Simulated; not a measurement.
# CuAs3 (built on the sites of a database entry of Sb3Au): phonons and vibrational spectra, part 2 of 2

The cell of CuAs3 (built on the sites of a database entry of Sb3Au) is at rest. What are its phonons? After the zone centre comes a 2×2×2 q mesh on a 10×10×10 k mesh.

DFT PBEsol, scalar-relativistic, plane waves, PAW.

So far. Step 2 (Zone-centre response): Before it was imposed, the acoustic sum rule was missed by 1.9e-5 eV/Å². Small misses are needed for a sound result but don't prove that mesh and cutoff are converged. The lowest optical mode is imaginary, 51.0i cm⁻¹, so the energy falls along it.

The structure was built from a prototype and need not be the compound's stable phase.

**3. Phonons on a q mesh**

Stability and thermal properties need the whole zone. Linear response on a 2×2×2 q mesh gives force constants as far as a supercell of that size would.

input.yaml

```yaml
crystal:
  lattice:
    - [-2.5894909673, 2.5894909673, 2.5894909673]
    - [2.5894909673, -2.5894909673, 2.5894909673]
    - [2.5894909673, 2.5894909673, -2.5894909673]
  atoms:
    - { symbol: As, position: [0.0, 0.5, 0.5] }
    - { symbol: As, position: [0.5, 0.0, 0.5] }
    - { symbol: As, position: [0.5, 0.5, 0.0] }
    - { symbol: Cu, position: [0.0, 0.0, 0.0] }
kpoints:
  mp_grid: { grid: [10, 10, 10] }
hamiltonian:
  xc: pbesol
scf:
  occupations: { method: methfessel_paxton, width: 0.15 }
output:
  eigenvalues: true
phonons:
  method: dfpt
  qmesh: [2, 2, 2]
  temperatures: { t_max: 1000, t_step: 50 }
  qpath:
    path:
      - [[0.0, 0.0, 0.0], [0.5, -0.5, 0.5], [0.0, 0.0, 0.5], [0.0, 0.0, 0.0], [0.25, 0.25, 0.25], [0.5, -0.5, 0.5]]
      - [[0.25, 0.25, 0.25], [0.0, 0.0, 0.5]]
    npoints: 10
```

Launch:

```
$ dft run input.yaml --threads 8 --pin off --max-ram 14336MiB --backend cpu --events-out ev --progress --plain --runs-dir out
```

Numbers of over 12 decimals in the logs are rounded to 6 here.

What it wrote:

```text
[...]
Crystal: 4 atoms, lattice volume = 69.455 Å³
Basis set: ecut = 420 eV, 1409 PW (Γ), exchange–correlation on 60×60×60 points (8 copies of the dense FFT grid, shifted against one another)
Bands: 39, of which v1, the nominal top of the filled ones, is band 32 counted from 1 (31 counted from 0)
Symmetry: 48 space group operations
k-points: 47 of 1000
[...]
SCF iter   1: F=—  HF=-21027.247525 eV  |F-HF|=—  |Δ(HF+E_count)|=         —  Δρ=7.31e-3  dr2=2.07e-2  ethr=1.77e-3  ⟨swp⟩=5.4  Hψ=6293  notcnv=0  defer=11
[...]
SCF iter  10: F=-21027.243751 eV  HF=-21027.243751 eV  |F-HF|=3.64e-12  |Δ(HF+E_count)|=  7.28e-12  S|Δr|=    0.00e0  Δρ=4.34e-8  dr2=1.85e-12  ethr=1.00e-12  ⟨swp⟩=8.6  Hψ=9005  notcnv=0
SCF 1 converged in 10 iterations: F = -21027.243751 eV  dr2 = 1.85e-12
[...]
iter 1 solved again at ethr=2.41e-8 eV; its pass at ethr=3.10e-3 eV (dr2=1.55e-5 eV) is discarded
SCF iter   1: F=—  HF=-21027.243750 eV  |F-HF|=—  |Δ(HF+E_count)|=         —  Δρ=1.64e-7  dr2=1.35e-11  ethr=2.41e-8  ⟨swp⟩=3.2  Hψ=11373  notcnv=0
eigensolver tolerance schedule: the retry pair's looser diagonalisation over-reported the residual by 1145617.55 of it (diagonalisation noise at an unbounded share of the residual, at the tolerance the schedule requests for it); recorded, not acted on — ethr = c·dr2/N_el stays at c = 1.0e-1
[...]
SCF iter   2: F=—  HF=-21027.243751 eV  |F-HF|=—  |Δ(HF+E_count)|=   9.90e-7  S|Δr|=    0.00e0  Δρ=1.06e-7  dr2=3.25e-12  ethr=1.00e-12  ⟨swp⟩=3.3  Hψ=8520  notcnv=0
SCF iter   3: F=-21027.243751 eV  HF=-21027.243751 eV  |F-HF|=0.00e0  |Δ(HF+E_count)|=  3.64e-12  S|Δr|=    0.00e0  Δρ=4.78e-8  dr2=1.05e-12  ethr=1.00e-12  ⟨swp⟩=1.3  Hψ=3907  notcnv=0
SCF 2 converged in 3 iterations: F = -21027.243751 eV  dr2 = 1.05e-12
phonons: the bands overlap, so this run is a metal and interpolates without the dipole-dipole term. If the crystal is really an insulator or semiconductor, its LO-TO splitting is missing
NSCF: frozen V_eff on 47 k-points
[...]
DFPT response loops at q = (0, 0, 0) (fractional): preconditioner auto → Kerker (q_TF=auto, 2.691 Å⁻¹) (partly filled bands, converged f_vac=0.000); β = 1.00, the filter's whole step (`scf.mixing.beta` (0.50) is not read by the response loops under this deck's `scf.mixing.preconditioner`; to damp them name `kerker` or `kerker_dos`, under which they read `scf.mixing.beta`, and type it under 1.00, their step now; both keys bind the ground state too); Broyden in place of MSR1
[...]
SCF converged after 10 iterations
[...]
Free energy (F): -21027.243751 eV
[...]
Internal energy: -21027.241561 eV  (E = F + TS)
E sigma→0 (E₀):  -21027.243203 eV
Entropy (-TS):   -0.002189 eV (-0.547 meV/atom)
Fermi energy:    12.708496 eV
[...]
--- Band table (eV; the first three rows and the last of 47) ---
  k-point 0: bands = [... 28 lower, 10.0798, 10.0798, 10.8332, 10.8332, 10.8332, 13.5687, 16.4719, 16.4719, ... 3 higher]
  k-point 1: bands = [... 28 lower, 9.7522, 9.8744, 10.5644, 10.7360, 11.3435, 14.1218, 16.7047, 16.7310, ... 3 higher]
  k-point 2: bands = [... 28 lower, 9.9107, 10.0508, 10.4997, 10.5723, 12.2816, 15.0927, 17.0217, 17.2408, ... 3 higher]
  k-point 46: bands = [... 28 lower, 9.9706, 9.9706, 12.7150, 12.7150, 12.7150, 15.1968, 20.1738, 20.1738, ... 3 higher]
--- Phonons (Γ-DFPT): 3 representative perturbations + reference (Σ response iterations 9) ---
  ASR residual: 1.937e-5 → 0.000e0 eV/Å²; symmetrization residual: 1.990e-5 eV/Å²
  ASR residual per site (eV/Å²): 1.94e-5 1.94e-5 1.94e-5 7.23e-6
[...]
--- Phonons (arbitrary-q DFPT): 3 irreducible q on the 2×2×2 mesh ---
  q = [0.0000, 0.0000, 0.0000] (star 1, of the zone-centre solve; hermiticity 1.07e-5, symmetrization 1.02e-11): -51.01 -51.01 -51.01 -0.00 -0.00 0.00 91.53 91.53 91.53 149.85 149.85 149.85
  q = [0.0000, 0.0000, -0.5000] (star 6, 7 solved perturbations in 1752 linear systems a pass and spin channel, the states on 282 of 1000 k-point pairs; hermiticity 3.46e-6, symmetrization 7.15e-12): -119.13 -43.96 62.42 80.31 85.42 131.35 133.26 143.36 154.83 174.91 178.08 181.99
[...]
sum rule: each row above includes the acoustic sum rule's correction from the zone centre's row sums; it moved no ω² by more than (0.27 cm⁻¹)²
  mesh force constants: q→R imaginary residual 9.02e-18; ASR residual 1.937e-5 → 0.000e0 eV/Å²; symmetrization residual 6.217e-15 eV/Å²
  interpolated dispersion: 62 rows × 12 modes
  density of states and harmonic sums: on the 18×18×18 q-mesh, interpolated from the force constants of a 2×2×2 supercell (no non-analytic term)
  largest difference from the sums on the solved wave vectors: F 2.93e-1 eV, S 3.95e-4 and C_V 1.06e-4 eV/K
  zero-point energy: 0.076085 eV/cell   skipped modes (ω ≤ 0): 283, of them read as no rigid motion or as one in doubt: 280 (1.434e0 modes/cell left out, lowest -119.13 cm⁻¹)   left out of the sums: 1.20e-1 of the cell's modes: C_V's classical limit lies that fraction below 3 k_B per atom; for a crystal, a wire or a layer, F and S can be off by more, and a phonons.interpolated_qmesh denser along its periods is the remedy for the sampling
```

The job ended after 1.7 min (8 threads of Arm Neoverse V2, shared host; peak memory 2.1 GiB; 13 min of CPU time).

This step gave:

```yaml
sum_rule_residual_before_enforcement: 1.94e-5 eV/Å²
lowest_frequency_on_the_path: -119.1 cm⁻¹
highest_frequency_on_the_path_or_at_a_solved_wavevector: 188.9 cm⁻¹
lowest_mode_on_the_q_mesh_acoustic_modes_at_gamma_apart: -119.1 cm⁻¹
```

Frequencies (cm⁻¹) solved at each irreducible wavevector; negative means imaginary. Frequencies by wavevector, by row:

```
q in reciprocal lattice units  star  mode 1  mode 2  mode 3  mode 4  mode 10  mode 11  mode 12
                        0 0 0     1     -51     -51     -51       0    149.8    149.8    149.8
                     0 0 -0.5     6  -119.1     -44    62.4    80.3    174.9    178.1      182
               -0.5 -0.5 -0.5     1   -23.3   -23.3   -23.3    44.1      159      159      159
```

Interpolated from a 2×2×2 q mesh, rough between the solved points. The phonon branches at the labelled points (cm⁻¹):

```
    point  branch 1  branch 2  branch 3  branch 4  branch 9  branch 10  branch 11  branch 12
        Γ       -51       -51       -51         0        92        150        150        150
  halfway       -89       -89        44        52       149        149        174        189
        H       -23       -23       -23        44        87        159        159        159
  halfway       -80        19        54        62       137        148        150        151
        N      -119       -44        62        80       155        175        178        182
  halfway       -92        46        48        76       135        146        147        152
        Γ       -51       -51       -51         0        92        150        150        150
  halfway        55        55        82        88       140        142        149        149
        P       -12       -12       104       129       147        175        175        175
  halfway        30        30        75       107       131        144        147        147
        H       -23       -23       -23        44        87        159        159        159
jump to P       -12       -12       104       129       147        175        175        175
  halfway       -33        54        58        97       151        172        174        175
        N      -119       -44        62        80       155        175        178        182
```

Tetrahedra on a 18×18×18 mesh, mean over bins of 5 cm-1. Interpolated from a 2×2×2 q mesh, rough between the solved points. Phonon density of states against wavenumber; read off at these points:

```
wavenumber (cm⁻¹)  phonon density of states (1/cm⁻¹/cell)
             -118                                 0.00107
             -108                                 0.00584
              -98                                 0.00941
              -88                                  0.0159
              -78                                  0.0145
              -62                                  0.0125
              -52                                  0.0112
              -42                                  0.0123
              -32                                  0.0160
              -22                                  0.0185
              -12                                  0.0139
               -2                                  0.0109
                8                                 0.00994
               18                                  0.0111
               28                                  0.0119
               42                                  0.0286
               52                                  0.0399
               62                                  0.0585
               68                                  0.0696
               72                                  0.0412
               82                                  0.0669
               88                                   0.101
               92                                  0.0777
              102                                  0.0453
              112                                  0.0375
              122                                  0.0503
              132                                   0.131
              148                                   0.186
              158                                  0.0585
              168                                  0.0768
              172                                  0.0971
              178                                  0.0503
              188                                 0.00536
```

The partial phonon density of states has structure finer than the step of the table below, so its rows give means over 10 cm⁻¹, whole bins alone (the curve runs from -129 to 204 cm⁻¹). Peaks (cm⁻¹: height): As -80.5: 0.0196, -26.1: 0.0254, 61.7: 0.0567, 86.8: 0.0853, 111.9: 0.0495, 145.3: 0.0851, 172.5: 0.0864; Cu 84.7: 0.0220, 145.3: 0.0987.

Phonopy on the run's constants, 15x15x15 mesh, Gaussian sigma 2.4 cm-1. Interpolated from a 2×2×2 q mesh, rough between the solved points. Partial phonon density of states against wavenumber; means over each step; values in 1/cm⁻¹/cell:

```
wavenumber (cm⁻¹)       As       Cu
             -120  0.00110        0
             -110  0.00590        0
             -100  0.00761        0
              -90   0.0145   9.0e-6
              -80   0.0173   2.1e-5
              -70   0.0101   2.3e-5
              -60   0.0147   7.5e-5
              -50  0.00806   6.6e-5
              -40   0.0157   2.1e-4
              -30   0.0177   3.1e-4
              -20   0.0185   4.9e-4
              -10   0.0140   3.6e-4
                0  0.00231   1.1e-4
               10  0.00427   2.8e-4
               20   0.0142   7.4e-4
               30   0.0136  0.00102
               40   0.0202  0.00200
               50   0.0355  0.00398
               60   0.0505  0.00608
               70   0.0449  0.00667
               80   0.0514   0.0124
               90   0.0737   0.0156
              100   0.0409  0.00516
              110   0.0391  0.00397
              120   0.0299  0.00971
              130   0.0396   0.0673
              140   0.0581   0.0855
              150   0.0677   0.0621
              160   0.0484  0.00992
              170   0.0762  0.00425
              180   0.0397  0.00157
              190  0.00461   6.7e-5
```

Symmetry leaves 3 wavevectors to solve. The lowest mode among them, the acoustic zeros apart, lies at q = (0, 0, -0.5) and is imaginary, 119.1i cm⁻¹, so the energy falls along it.

**4. Another isotope**

An isotope changes the mass and not the force constants, so no new electronic calculation is needed; the shifts show which modes move this element.

The same force constants with the mass of Cu changed from 63.546 to 64.928 u (phonopy, no LO-TO term). Both lists are sorted by frequency; levels can cross, so a row need not hold one and the same mode. Modes under 3 cm⁻¹ are left out. Isotope shifts, by row:

```
             q  rank  natural mass (cm⁻¹)  changed mass (cm⁻¹)
         0 0 0     1               -51.01               -51.01
         0 0 0     2               -51.01               -51.01
         0 0 0     3               -51.01               -51.01
         0 0 0     7                91.53                91.42
         0 0 0     8                91.53                91.42
         0 0 0     9                91.53                91.42
         0 0 0    10                149.8                148.8
         0 0 0    11                149.8                148.8
         0 0 0    12                149.8                148.8
      0 0 -0.5     1               -119.1               -119.1
      0 0 -0.5     2               -43.96               -43.96
      0 0 -0.5     3                62.42                62.42
      0 0 -0.5     4                80.31                80.31
      0 0 -0.5     5                85.42                 85.1
      0 0 -0.5     6                131.3                  130
      0 0 -0.5     7                133.3                131.9
      0 0 -0.5     8                143.4                142.4
      0 0 -0.5     9                154.8                154.8
      0 0 -0.5    10                174.9                174.9
      0 0 -0.5    11                178.1                178.1
      0 0 -0.5    12                  182                181.9
-0.5 -0.5 -0.5     1               -23.33               -23.31
-0.5 -0.5 -0.5     2               -23.33               -23.31
-0.5 -0.5 -0.5     3               -23.33               -23.31
-0.5 -0.5 -0.5     4                44.08                44.08
-0.5 -0.5 -0.5     5                44.08                44.08
-0.5 -0.5 -0.5     6                44.08                44.08
-0.5 -0.5 -0.5     7                87.07                86.72
-0.5 -0.5 -0.5     8                87.07                86.72
-0.5 -0.5 -0.5     9                87.07                86.72
-0.5 -0.5 -0.5    10                  159                158.1
-0.5 -0.5 -0.5    11                  159                158.1
-0.5 -0.5 -0.5    12                  159                158.1
```

A mode of this element alone would shift by -1.07 %. The highest zone-centre frequency without the field goes from 149.8 to 148.8 cm⁻¹ (-0.7 %).

**5. What came out**

| Quantity | Value |
| --- | --- |
| space group (within 0.01 Å) | Im-3m |
| volume per atom | 17.4 Å³ |
| electronic character | no gap on this mesh |
| highest optical mode at the zone centre (no LO-TO term) | 150 cm⁻¹ |
| lowest optical zone-centre mode | -51.0 cm⁻¹ |
| lowest mode on the q mesh (acoustic modes at Γ apart) | -119 cm⁻¹ |
| highest frequency on the path or at a solved wavevector | 189 cm⁻¹ |
| imaginary modes on the 2×2×2 q mesh | yes |

In words: Modes are clearly imaginary (beyond 10i cm⁻¹) at 3 of the 3 irreducible wavevectors, most at q = (0, 0, -0.5) (119.1i cm⁻¹), so this structure is not a minimum of the energy. The optical modes at Γ span -51 to 150 cm⁻¹ (negative means imaginary). The highest mode in this list at Γ, 149.8 cm⁻¹, has its largest share on Cu (67 % of the kinetic energy). The q mesh stands for a supercell only 9.0 Å across, so branches between the solved wavevectors are rough. With no gap, or one that is small against the smearing, the frequencies hang on the k mesh and the smearing, most of all near Kohn anomalies. The starting cell was built on a prototype and not taken from a measurement, so the phase need not exist. These are harmonic frequencies at zero temperature: anharmonic shifts, linewidths and thermal expansion are left out.

[Logs are printed without paths, hosts, clocks, repeated set-up lines and the standing remarks that a program may print on its own settings, such as how far it seeks lower states.]

[Hosts, paths, dates, database ids (printed as entryN), source tags and the programs' standing remarks are cut or masked in the printed files.]
